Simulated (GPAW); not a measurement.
## F K ELNES/XANES of CsMgF3 (Pm-3m) from DFT

Aim: the near-edge shape at the F K edge of CsMgF3 (Pm-3m), and what the core hole does to it.

Calculated with GPAW 26.7.0; X-ray absorption from dipole matrix elements to empty bands, plane-wave PAW LDA.

## 1. Set-up

The structure is cubic, space group Pm-3m (No. 221). Conventional cell: a = 4.252 Å, b = 4.252 Å, c = 4.252 Å, α = 90.00°, β = 90.00°, γ = 90.00°. Cs has 12 F at 3.01 Å nearest. Mg has 6 F at 2.13 Å nearest. Nearest to F lie 2 Mg at 2.13 Å and 4 Cs at 3.01 Å. Farther neighbours and most contacts between anions are not listed.

Coordinates:

```xyz
5
Lattice="4.2523 0.0000 0.0000 0.0000 4.2523 0.0000 0.0000 0.0000 4.2523" Properties=species:S:1:pos:R:3 pbc="T T T"
Cs    0.0000    0.0000    0.0000
Mg    2.1262    2.1262    2.1262
F     2.1262    2.1262    0.0000
F     2.1262    0.0000    2.1262
F     0.0000    2.1262    2.1262
```

## 2. Ground state of the crystal

The ground state comes first: it tells whether the system has a gap, which decides how the excited electron is treated.

scf.py reads:

```python
import numpy as np
from ase import Atoms
from ase.parallel import parprint, paropen
from gpaw import GPAW, PW, FermiDirac, Mixer, MixerDif, setup_paths
from gpaw.test import gen
setup_paths.insert(0, '.')
gen('F', name='nch1s', xcname='LDA', corehole=(1, 0, 0), write_xml=True)
from gpaw.mpi import world
world.barrier()

atoms = Atoms('CsMgF3',
    cell=[[4.252307, 0, 0],
     [0, 4.252307, 0],
     [0, 0, 4.252307]],
    scaled_positions=[[0, 0, 0],
     [0.5, 0.5, 0.5],
     [0.5, 0.5, 0],
     [0.5, 0, 0.5],
     [0, 0.5, 0.5]],
    pbc=True)
atoms.calc = calc = GPAW(legacy_gpaw=True, mode=PW(500), xc='LDA', setups={2: 'nch1s'},
    kpts={'size': (6, 6, 6), 'gamma': True}, occupations=FermiDirac(0.05),
    charge=0, mixer=Mixer(0.1, 5, 50), maxiter=150,
    convergence={'density': 0.0001}, txt='scf.txt')
energy = atoms.get_potential_energy() + calc.get_reference_energy()
ef = calc.get_fermi_level()
out = dict(energy=energy, fermi=ef, forces=atoms.get_forces().tolist())
parprint(f'all-electron energy {energy:.4f} eV, Fermi level {ef:.4f} eV')
ev = np.array([[calc.get_eigenvalues(k, s) for k in range(len(calc.get_ibz_k_points()))] for s in range(calc.get_number_of_spins())])
out['homo'], out['lumo'], out['counts'] = ev[ev < ef].max(), ev[ev > ef].min(), sorted(set((ev < ef).sum((0, 2)).tolist()))
out['filled'] = (ev[:, 0] < ef).sum(1).tolist()
import json
with paropen('out.json', 'w') as f:
    json.dump(out, f)
```

On the command line:

```sh
$ OMP_NUM_THREADS=1 mpirun -n 4 gpaw python scf.py
```

Numbers of over 12 decimals in the logs are rounded to 6 here.

Output:

```text
Input parameters:
  convergence: {density: 0.0001}
  kpts: {gamma: True,
         size: (6, 6, 6)}
  maxiter: 150
  mixer: {backend: pulay,
          beta: 0.1,
          method: separate,
          nmaxold: 5,
          weight: 50}
  mode: {ecut: 500.0,
         name: pw}
  occupations: {fixmagmom: False,
                name: fermi-dirac,
                width: 0.05}
  setups: {2: nch1s}

Initialize ...

[... PAW data sets ...]

Reference energy: -225158.371656  # eV

Spin-paired calculation

[... convergence settings ...]
Symmetries present (total): 16
  [... symmetry matrices ...]

216 k-points: 6 x 6 x 6 Monkhorst-Pack grid + [1/12,1/12,1/12]
40 k-points in the irreducible part of the Brillouin zone
       k-points in crystal coordinates                weights
   0:     0.00000000    0.00000000    0.00000000          1/216
   1:     0.00000000    0.00000000    0.16666667          2/216
   2:     0.00000000    0.00000000    0.33333333          2/216
   3:     0.00000000    0.00000000    0.50000000          1/216
   4:     0.16666667    0.00000000    0.00000000          4/216
   5:     0.16666667    0.00000000    0.16666667          8/216
   6:     0.16666667    0.00000000    0.33333333          8/216
   7:     0.16666667    0.00000000    0.50000000          4/216
   8:     0.16666667    0.16666667    0.00000000          4/216
   9:     0.16666667    0.16666667    0.16666667          8/216
          ...
  39:     0.50000000    0.50000000    0.50000000          1/216

Wave functions: Plane wave expansion
  Cutoff energy: 500.000 eV
  Number of coefficients (min, max): 1904, 1980
  Pulay-stress correction: 0.000000 eV/Ang^3 (de/decut=0.000000)
  Using FFTW library
  Wavefunction extrapolation:
    Improved wavefunction reuse through dual PAW basis

Occupation numbers: Fermi-Dirac:
  width: 0.0500  # eV

Eigensolver
   Davidson(niter=2)

Densities:
  Coarse grid: 24*24*24 grid
  Fine grid: 48*48*48 grid
  Total Charge: 0.000000

Density mixing:
  Method: separate
  Backend: pulay
  Linear mixing parameter: 0.1
  old densities: 5
  Width of damping distribution: 1.1
  Damping of long wavelength oscillations: 50

[... Hamiltonian set-up ...]
Number of atoms: 5
Number of atomic orbitals: 25
Number of bands in calculation: 25
Number of valence electrons: 40
Bands to converge: occupied

... initialized

Initializing position-dependent things.

Density initialized from atomic densities
Creating initial wave functions:
  25 bands from LCAO basis set

Positions:
   0 Cs     0.000000    0.000000    0.000000    ( 0.0000,  0.0000,  0.0000)
   1 Mg     2.126154    2.126154    2.126154    ( 0.0000,  0.0000,  0.0000)
   2 F      2.126154    2.126154    0.000000    ( 0.0000,  0.0000,  0.0000)
   3 F      2.126154    0.000000    2.126154    ( 0.0000,  0.0000,  0.0000)
   4 F      0.000000    2.126154    2.126154    ( 0.0000,  0.0000,  0.0000)

Unit cell:
           periodic     x           y           z      points  spacing
  1. axis:    yes    4.252307    0.000000    0.000000    24     0.1772
  2. axis:    yes    0.000000    4.252307    0.000000    24     0.1772
  3. axis:    yes    0.000000    0.000000    4.252307    24     0.1772

  Lengths:   4.252307   4.252307   4.252307
  Angles:   90.000000  90.000000  90.000000

Effective grid spacing dv^(1/3) = 0.1772

iter:   1   -27.108068
iter:   2   -26.479334   -1.11  -1.24
iter:   3   -25.803970   -0.83  -1.33
iter:   4   -25.771809   -1.57  -1.54
iter:   5   -25.753391   -2.13  -1.87
iter:   6   -25.748025   -2.82  -2.44
iter:   7   -25.746196c  -4.36  -2.70
iter:   8   -25.747825c  -3.04  -3.01
iter:   9   -25.746079c  -3.29  -2.82
iter:  10   -25.745907c  -5.07  -3.38
iter:  11   -25.745907c  -6.62  -4.18c
iter:  12   -25.745905c  -6.20  -4.27c
iter:  13   -25.745905c  -7.97c -4.49c

Converged after 13 iterations.

Dipole moment: (0.000000, 0.000000, 0.000000) |e|*Ang

Energy contributions relative to reference atoms: (reference = -225158.371656)

Kinetic:        +16.509976
Potential:      -16.071703
External:        +0.000000
XC:             -26.723261
Entropy (-ST):   -0.000000
Local:           +0.539083
SIC:             +0.000000
--------------------------
Free energy:    -25.745905
Extrapolated:   -25.745905

Showing only first 2 kpts
 Kpt  Band  Eigenvalues  Occupancy
  0    18      1.42665    2.00000
  0    19      1.42665    2.00000
  0    20      7.79956    0.00000
  0    21      9.86155    0.00000

  1    18      1.34407    2.00000
  1    19      1.34407    2.00000
  1    20      8.29011    0.00000
  1    21     10.33796    0.00000

Fermi level: 3.94830

Gap: 6.373 eV
Transition (v -> c):
  (s=0, k=0, n=19, [0.00, 0.00, 0.00]) -> (s=0, k=0, n=20, [0.00, 0.00, 0.00])
No difference between direct/indirect transitions

Forces in eV/Ang:
  0 Cs   -0.00000   -0.00000    0.00000
  1 Mg    0.00000    0.00000    0.00000
  2 F     0.00000    0.00000    0.00000
  3 F     0.00000    0.00000    0.00000
  4 F     0.00000    0.00000    0.00000
Scalar-relativistic atomic LDA calculation for F (Fluorine, Z=9)
Core hole in 1s state (1s occupation: 2.0)
300 radial gridpoints.
|------------------------------------------------|
|------------------------------------------------|
[... the atom generator's iteration count ...]

Energy contributions:
-------------------------
Kinetic:      +98.924702
XC:            -9.628727
Potential:   -188.480882
-------------------------
Total:        -99.184907

state      eigenvalue         ekin         rmax
-----------------------------------------------
1s^2.0 :   -24.213779    36.855229        0.115
2s^2.0 :    -1.089490     4.159703        0.767
2p^5.0 :    -0.415007     3.378968        0.703
-----------------------------------------------
(units: Bohr and Hartree)

Generating PAW setup
Kinetic energy of the core from tauc = 73.784289
Cutoffs:
rc(s)=1.200
rc(p)=1.200
rc(d)=1.200
rc(vbar)=1.080
rc(comp)=1.200
rc(nct)=1.200

Kinetic energy of the core states: 73.710458
Charge: 0.0
Core electrons: 2.0
Valence electrons: 7.0
Pseudo-core charge: 0.000387
Shape function alpha=6.944
Pseudo-electron charge 6.013308
state    eigenvalue         norm
--------------------------------
2s(2) :    -1.089490     1.062936
*s    :    -0.089490
2p(5) :    -0.415007     0.777410
*p    :     0.584993
*d    :     0.000000
--------------------------------

Diagonalizing with gridspacing h=0.050

state   all-electron     PAW
-------------------------------
2s:      -1.089490    -1.091166
2p:      -0.415007    -0.417133
*d:                    0.051257
*f:                    0.077758
-------------------------------
all-electron energy -225184.1176 eV, Fermi level 3.9483 eV
```

Elapsed: 9 s, on 4 MPI ranks of Arm Neoverse V2, shared host; peak memory 0.2 GiB.

The mesh shows a gap of 6.37 eV, so the hole is first treated in a charged cell, without the excited electron.

## 3. Spectrum without a core hole, F atom 3

Without a hole the spectrum is the empty density of states of the right symmetry on the absorber, weighted by matrix elements. It needs only the small cell and serves as the baseline. The data set with a hole of occupation 0 only carries the core orbital.

The absorber has 2 Mg at 2.13 Å (linear, site symmetry 4/mmm).

xas.py reads:

```python
import numpy as np
from ase import Atoms
from ase.parallel import parprint, paropen
from gpaw import GPAW, PW, FermiDirac, Mixer, MixerDif, setup_paths
from gpaw.test import gen
setup_paths.insert(0, '.')
gen('F', name='nch1s', xcname='LDA', corehole=(1, 0, 0), write_xml=True)
from gpaw.mpi import world
world.barrier()

atoms = Atoms('CsMgF3',
    cell=[[4.252307, 0, 0],
     [0, 4.252307, 0],
     [0, 0, 4.252307]],
    scaled_positions=[[0, 0, 0],
     [0.5, 0.5, 0.5],
     [0.5, 0.5, 0],
     [0.5, 0, 0.5],
     [0, 0.5, 0.5]],
    pbc=True)
atoms.calc = calc = GPAW(legacy_gpaw=True, mode=PW(500), xc='LDA', setups={2: 'nch1s'},
    kpts={'size': (6, 6, 6), 'gamma': True}, occupations=FermiDirac(0.02),
    charge=0, mixer=Mixer(0.1, 5, 50), maxiter=150,
    convergence={'density': 0.0001}, txt='scf.txt')
energy = atoms.get_potential_energy() + calc.get_reference_energy()
ef = calc.get_fermi_level()
out = dict(energy=energy, fermi=ef, forces=atoms.get_forces().tolist())
parprint(f'all-electron energy {energy:.4f} eV, Fermi level {ef:.4f} eV')
ev = np.array([[calc.get_eigenvalues(k, s) for k in range(len(calc.get_ibz_k_points()))] for s in range(calc.get_number_of_spins())])
out['homo'], out['lumo'], out['counts'] = ev[ev < ef].max(), ev[ev > ef].min(), sorted(set((ev < ef).sum((0, 2)).tolist()))
out['filled'] = (ev[:, 0] < ef).sum(1).tolist()

from ase.units import Ha
from gpaw.xas import dipole_matrix_elements
nb = int(calc.get_number_of_electrons() / 2) + 49
top, nb = nb, nb + 8 + nb // 12
nscf = calc.fixed_density(kpts={'size': (4, 4, 4), 'gamma': True}, nbands=nb,
    convergence={'bands': top, 'eigenstates': 1e-5}, maxiter=60, txt='nscf.txt')
cell = atoms.cell.array
ops = [cell.T @ U.T @ np.linalg.inv(cell.T) for U in nscf.wfs.kd.symmetry.op_scc]
filled = [20]  # bands filled in the ground state, by spin
E = np.arange(-25, 34, 0.1)
fwhm = np.interp(E, [4, 25], [0.9, 3.5])
Y, X, zero, highest = 0, 0, 1e9, 1e9
for spin in range(nscf.get_number_of_spins()):
    wfs = nscf.wfs
    A = dipole_matrix_elements(wfs.setups[2])
    eps = np.zeros((wfs.kd.nibzkpts, nb))
    d = np.zeros((3, A.shape[1], wfs.kd.nibzkpts, nb), complex)
    for kpt in wfs.kpt_u:
        if kpt.s == spin and 2 in kpt.P_ani:
            eps[kpt.k] = kpt.eps_n * Ha
            d[:, :, kpt.k] = (kpt.weight * wfs.nspins / 2) ** 0.5 * np.inner(A, kpt.P_ani[2])
    world.sum(eps)
    world.sum(d)
    T = np.einsum('amkn,bmkn->abkn', d, d.conj()).real
    T = sum(np.einsum('ai,ijkn,bj->abkn', R, T, R) for R in ops) / len(ops)
    empty = np.ones_like(eps, bool) & (np.arange(nb) >= filled[spin])
    zero, highest = min(zero, eps[empty].min()), min(highest, eps[:, top - 1].min())
    lines = [(eps, T, empty)] if spin == 0 else lines + [(eps, T, empty)]
for eps, T, empty in lines:
    f = np.einsum('aakn->akn', T).reshape(3, -1)
    x = eps.ravel() - zero
    w = np.interp(x, E, fwhm) / 2.35482
    g = np.exp(-0.5 * ((E[:, None] - x) / w) ** 2) / (w * (2 * np.pi) ** 0.5)
    Y = Y + (f * empty.ravel()) @ g.T
    X = X + (f * ~empty.ravel()) @ g.T
out.update(E=E.round(2).tolist(), xas=Y.tolist(), xes=X.tolist(), zero=zero, valid=highest - zero, nk=len(eps), nb=nb)
for i in range(0, len(E), 10):
    parprint(f'{E[i]:7.2f}', *(f'{v:10.3e}' for v in Y[:, i]))
import json
with paropen('out.json', 'w') as f:
    json.dump(out, f)
```

On the command line:

```sh
$ OMP_NUM_THREADS=1 mpirun -n 4 gpaw python xas.py
```

Output:

```text
Input parameters:
  convergence: {density: 0.0001}
  kpts: {gamma: True,
         size: (6, 6, 6)}
  maxiter: 150
  mixer: {backend: pulay,
          beta: 0.1,
          method: separate,
          nmaxold: 5,
          weight: 50}
  mode: {ecut: 500.0,
         name: pw}
  occupations: {fixmagmom: False,
                name: fermi-dirac,
                width: 0.02}
  setups: {2: nch1s}

Initialize ...

[...]
*p    :     0.584993
*d    :     0.000000
--------------------------------

Diagonalizing with gridspacing h=0.050

state   all-electron     PAW
-------------------------------
2s:      -1.089490    -1.091166
2p:      -0.415007    -0.417133
*d:                    0.051257
*f:                    0.077758
-------------------------------
all-electron energy -225184.1176 eV, Fermi level 3.9483 eV
[...]
32.00  3.841e-05  3.841e-05  2.945e-05
  33.00  4.894e-05  4.894e-05  2.890e-05
[key lines of the parts left out:]
Converged after 13 iterations.
Dipole moment: (0.000000, 0.000000, 0.000000) |e|*Ang
Free energy:    -25.745905
Fermi level: 3.94830
```

Run time: 18 s. Hardware: 4 MPI ranks; peak memory 0.24 GiB.

The F K spectrum, F atom 3, no core hole (energy from the lowest empty level; intensity scaled to a mean of 1 over the first 20 eV):

| E (eV) | intensity |
| --- | --- |
| -2.00 | 0.00 |
| -1.25 | 0.00 |
| -0.50 | 0.00 |
| 0.25 | 0.01 |
| 1.00 | 0.11 |
| 1.75 | 0.40 |
| 2.50 | 1.18 |
| 3.25 | 1.24 |
| 4.00 | 0.95 |
| 4.75 | 2.14 |
| 5.50 | 2.68 |
| 6.25 | 1.49 |
| 7.00 | 1.30 |
| 7.75 | 1.53 |
| 8.50 | 1.62 |
| 9.25 | 1.40 |
| 10.00 | 0.95 |
| 10.75 | 0.73 |
| 11.50 | 0.62 |
| 12.25 | 0.66 |
| 13.00 | 0.80 |
| 13.75 | 0.87 |
| 14.50 | 0.81 |
| 15.25 | 0.69 |
| 16.00 | 0.61 |
| 16.75 | 0.64 |
| 17.50 | 0.73 |
| 18.25 | 0.83 |
| 19.00 | 0.88 |
| 19.75 | 0.86 |
| 20.50 | 0.80 |
| 21.25 | 0.75 |
| 22.00 | 0.74 |
| 22.75 | 0.80 |
| 23.50 | 0.91 |
| 24.25 | 1.02 |
| 25.00 | 1.07 |
| 25.75 | 1.04 |
| 26.50 | 0.94 |
| 27.25 | 0.82 |
| 28.00 | 0.73 |
| 28.75 | 0.68 |
| 29.50 | 0.67 |
| 30.25 | 0.67 |
| 31.00 | 0.68 |
| 31.75 | 0.72 |

Main maxima below 24 eV (height): 2.8 eV (1.37), 5.2 eV (2.87), 8.6 eV (1.62), 13.8 eV (0.87) and 19.2 eV (0.88). A K edge sees empty p states on the absorber.

The same matrix elements for filled bands give the F K emission of F atom 3 (ground-state approximation; energy from the lowest empty level, largest value 1):

| E (eV) | emission |
| --- | --- |
| -24.00 | 0.00 |
| -23.25 | 0.00 |
| -22.50 | 0.00 |
| -21.75 | 0.00 |
| -21.00 | 0.00 |
| -20.25 | 0.00 |
| -19.50 | 0.00 |
| -18.75 | 0.00 |
| -18.00 | 0.00 |
| -17.25 | 0.00 |
| -16.50 | 0.00 |
| -15.75 | 0.00 |
| -15.00 | 0.00 |
| -14.25 | 0.00 |
| -13.50 | 0.00 |
| -12.75 | 0.00 |
| -12.00 | 0.00 |
| -11.25 | 0.02 |
| -10.50 | 0.07 |
| -9.75 | 0.09 |
| -9.00 | 0.15 |
| -8.25 | 0.39 |
| -7.50 | 0.75 |
| -6.75 | 0.94 |
| -6.00 | 0.18 |
| -5.25 | 0.00 |
| -4.50 | 0.00 |
| -3.75 | 0.00 |
| -3.00 | 0.00 |
| -2.25 | 0.00 |
| -1.50 | 0.00 |
| -0.75 | 0.00 |
| 0.00 | 0.00 |
| 0.75 | 0.00 |
| 1.50 | 0.00 |
| 2.25 | 0.00 |
| 3.00 | 0.00 |

Emission maxima: -7.0 eV (1.00).

## 4. Reference energy of the supercell

The photon energy needs a difference of total energies, so the cell and mesh of the coming hole run are first run without a hole.

scf.py: that of step 2 with these lines changed.

```diff
@@ -10,14 +10,29 @@
 
-atoms = Atoms('CsMgF3',
-    cell=[[4.252307, 0, 0],
-     [0, 4.252307, 0],
-     [0, 0, 4.252307]],
+atoms = Atoms('Cs4Mg4F12',
+    cell=[[4.252307, 4.252307, 4.252307],
+     [-4.252307, 4.252307, -4.252307],
+     [-4.252307, -4.252307, 4.252307]],
     scaled_positions=[[0, 0, 0],
+     [0, 0.5, 0.5],
+     [0.5, 0, 0.5],
+     [0.5, 0.5, 0],
+     [0.5, 0, 0],
      [0.5, 0.5, 0.5],
-     [0.5, 0.5, 0],
-     [0.5, 0, 0.5],
-     [0, 0.5, 0.5]],
+     [0, 0, 0.5],
+     [0, 0.5, 0],
+     [0.25, 0, 0.75],
+     [0.25, 0.5, 0.25],
+     [0.75, 0, 0.25],
+     [0.75, 0.5, 0.75],
+     [0.25, 0.75, 0],
+     [0.25, 0.25, 0.5],
+     [0.75, 0.75, 0.5],
+     [0.75, 0.25, 0],
+     [0.5, 0.25, 0.25],
+     [0.5, 0.75, 0.75],
+     [0, 0.25, 0.75],
+     [0, 0.75, 0.25]],
     pbc=True)
-atoms.calc = calc = GPAW(legacy_gpaw=True, mode=PW(500), xc='LDA', setups={2: 'nch1s'},
-    kpts={'size': (6, 6, 6), 'gamma': True}, occupations=FermiDirac(0.05),
+atoms.calc = calc = GPAW(legacy_gpaw=True, mode=PW(500), xc='LDA', setups={8: 'nch1s'},
+    kpts={'size': (3, 3, 3), 'gamma': True}, occupations=FermiDirac(0.02),
     charge=0, mixer=Mixer(0.1, 5, 50), maxiter=150,
```

On the command line:

```sh
$ OMP_NUM_THREADS=1 mpirun -n 4 gpaw python scf.py
```

Output:

```text
Input parameters:
  convergence: {density: 0.0001}
  kpts: {gamma: True,
         size: (3, 3, 3)}
  maxiter: 150
  mixer: {backend: pulay,
          beta: 0.1,
          method: separate,
          nmaxold: 5,
          weight: 50}
  mode: {ecut: 500.0,
         name: pw}
  occupations: {fixmagmom: False,
                name: fermi-dirac,
                width: 0.02}
  setups: {8: nch1s}

Initialize ...

[...]
2s(2) :    -1.089490     1.062936
*s    :    -0.089490
2p(5) :    -0.415007     0.777410
*p    :     0.584993
*d    :     0.000000
--------------------------------

Diagonalizing with gridspacing h=0.050

state   all-electron     PAW
-------------------------------
2s:      -1.089490    -1.091166
2p:      -0.415007    -0.417133
*d:                    0.051257
*f:                    0.077758
-------------------------------
all-electron energy -900736.4713 eV, Fermi level 3.8986 eV
[key lines of the parts left out:]
Converged after 13 iterations.
Dipole moment: (-0.000000, -0.000000, -0.000000) |e|*Ang
Free energy:   -102.984673
Fermi level: 3.89859
```

It took 41 s on 4 MPI ranks; peak memory 0.39 GiB.

Reference energy: -900736.471 eV with the cores included.

(Continued in part 2 of 3.)

[Banner, clock and machine lines of the logs are left out without a mark of their own.]

[Logs are printed without paths, hosts, clocks, repeated set-up lines and the standing remarks that a program may print on its own settings, such as how far it seeks lower states.]

[Hosts, paths, dates, database ids (printed as entryN), source tags and the programs' standing remarks are cut or masked in the printed files.]

[Lists of maxima count a maximum above −3 eV only where it reaches 4 % of the highest in the window and stands out from its surroundings by 2 % of it (1.5 % where it reaches 55 %); shoulders and weaker maxima are passed over, and of the rest the first, up to two pre-edge ones and the few strongest are named.]
